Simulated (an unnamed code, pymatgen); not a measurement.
**What cell gives these lines?**

The list is the powder pattern of one crystalline phase, taken with neutrons of λ = 2.52 Å. Its formula is ZrCrAs2.

The pattern is calculated, not measured: kinematic powder neutron diffraction, constant wavelength, bound coherent scattering lengths of natural elements, Lorentz factor 1/(sin² θ cos θ), nuclear scattering alone (pymatgen; isotropic B of 1.53 Å² (Zr), 1.36 Å² (As) and 1.35 Å² (Cr)). In this Laue class inequivalent planes fall at the same angle; a line is named by one strong member, which may differ between radiations. Listed are lines of intensity 1 or more between 5° and 90°.

2θ in degrees (relative intensity): 45.657 (5.0), 48.121 (1.3), 57.182 (100), 63.398 (8.3), 81.237 (3.6), 82.632 (58), 87.727 (47)

Find the lattice, the cell and the symmetry.

A cell with hexagonal axes accounts for every line: 1/d² = 4(h² + hk + k²)/(3a²) + l²/c². Least squares over the listed lines gives 4/(3a²) = 0.091517 and 1/c² = 0.003296 Å⁻².

```
2θ (°)  1/d² obs  hkl  1/d² calc
45.657   0.09481  101    0.09481
48.121   0.10470  012    0.10470
57.182   0.14425  104    0.14425
63.398   0.17391  015    0.17391
81.237   0.26696  009    0.26696
82.632   0.27455  110    0.27455
87.727   0.30245  018    0.30245
```

Cell: a = 3.8170 Å, c = 17.4188 Å; volume 219.8 Å³.

All indices obey -h+k+l=3n, so the lattice is rhombohedrally centred (R). The space group sets no further condition on zones or rows. Absences alone leave R3, R-3, R32, R3m and R-3m; intensities must choose among them.

In the model, 3 formula units of ZrCrAs2 fill the cell, 18.3 Å³ a site, density 6.64 g/cm³.

The structure behind the pattern is ZrCrAs₂ in R-3m (no. 166):

```csv
site,atom,x,y,z
3b,Zr,2/3,1/3,5/6
6c,As,1/3,2/3,0.9263
3a,Cr,0,0,0
```

A made-up structure: cell and coordinates come from a PBE relaxation of a made-up starting structure.

What the underlying runs cost (ZrCrAs2), all on 4 threads of Intel Xeon Platinum 8488C (Sapphire Rapids), shared host:

| program | run | level | atoms | k-mesh | cutoff | wall time |
| --- | --- | --- | --- | --- | --- | --- |
| pymatgen | neutron powder pattern | – | – | – | – | 1.6 s |
| unnamed code | cell relaxation | PBE, spin-polarised | 4 | 9×9×9 | 420 eV | 40 s |

[Logs are printed without paths, hosts, clocks, repeated set-up lines and the standing remarks that a program may print on its own settings, such as how far it seeks lower states.]

[A formula made up here can match a known compound.]
